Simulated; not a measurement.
## SiC (model cell, started as layered BN type), mode at Γ of 592.9i cm⁻¹, pattern of space group no. 186: energy from the parent against largest atomic shift, fitted and tested on a withheld row

System: SiC (model cell, started as layered BN type), mode at Γ of 592.9i cm⁻¹, pattern of space group no. 186, 2 Si and 2 C in the cell. Cell as run: a = 3.168, b = 3.168, c = 4.686 Å, angles 90.0, 90.0, 120.0°, 4 atoms. From the study “What SiC (model cell, started as layered BN type) distorts into”.

Method: DFT PBEsol, scalar-relativistic, plane waves, PAW. Settings shared by all rows: cutoff 420 eV. Each path keeps the symmetry of its pattern, so a lower phase may lie along a pattern not tried. A phonon run warned that its eigensolver left some bands unconverged in a pass. The starting cell was built on a prototype and not taken from a measurement, so the phase need not exist.

Results; the value marked ? is withheld:

| largest atomic shift (Å) | energy from the parent (meV/atom) |
| --- | --- |
| 0 | 0 |
| 0.04 | -9 |
| 0.08 | -34 |
| 0.14 | ? |
| 0.22 | -211 |
| 0.32 | -322 |
| 0.45 | -220 |
| 0.6 | 756 |

**Question.** Choose a law, fit it, and give the withheld energy from the parent (largest atomic shift = 0.14 Å).

**Law.** Measured from the parent, where it is zero, the energy is expanded in even powers of the amplitude, as for a mode whose two signs are alike. In symbols, E = c2 u² + c4 u⁴ + c6 u⁶, with energy from the parent in meV/atom.

**Fit.** Least squares on 6 rows gives c2 = -5346.31, c4 = 21527.3 and c6 = -2343.64.

| largest atomic shift (Å) | computed | fit | computed − fit |
| --- | --- | --- | --- |
| 0.04 | -9 | -8.5 | -0.5 |
| 0.08 | -34 | -33.3 | -0.7 |
| 0.22 | -211 | -208.6 | -2.4 |
| 0.32 | -322 | -324.2 | 2.2 |
| 0.45 | -220 | -219.3 | -0.7 |
| 0.6 | 756 | 755.9 | 0.1 |

The quadratic term is negative, so the parent is unstable along this mode; the fit's minimum lies at u = 0.356 Å, 337 meV/atom down.

**Prediction.** At largest atomic shift = 0.14 Å the law predicts -96.5 meV/atom. The computed value is -99 meV/atom, 2.5 below the prediction. The row lies between fitted rows, so this is an interpolation. The miss is 1.7 times the rms residual of the fit, 1.4.

Measured cost of this study's runs, whether or not they are used above (PBEsol, SiC, 4 atoms, cutoff 420 eV), all on 4 threads of AMD EPYC 9R45 (Zen 5), shared host:

| run | k-mesh | q-mesh | runs | wall time |
| --- | --- | --- | --- | --- |
| SCF | 6×6×4 | – | 1 | 0.2 s |
| cell relaxation | 9×9×4 | – | 1 | 1.2 s |
| cell relaxation | 15×15×8 | – | 2 | 1.5 to 1.6 s each |
| DFPT phonons | 15×15×8 | – | 1 | 5.8 s |
| DFPT phonons | 15×15×8 | 3×3×2 | 1 | 40 s |
| SCF | 15×15×8 | – | 8 | 0.4 to 0.64 s each |

[Hosts, paths, dates, database ids (printed as entryN), source tags and the programs' standing remarks are cut or masked in the printed files.]
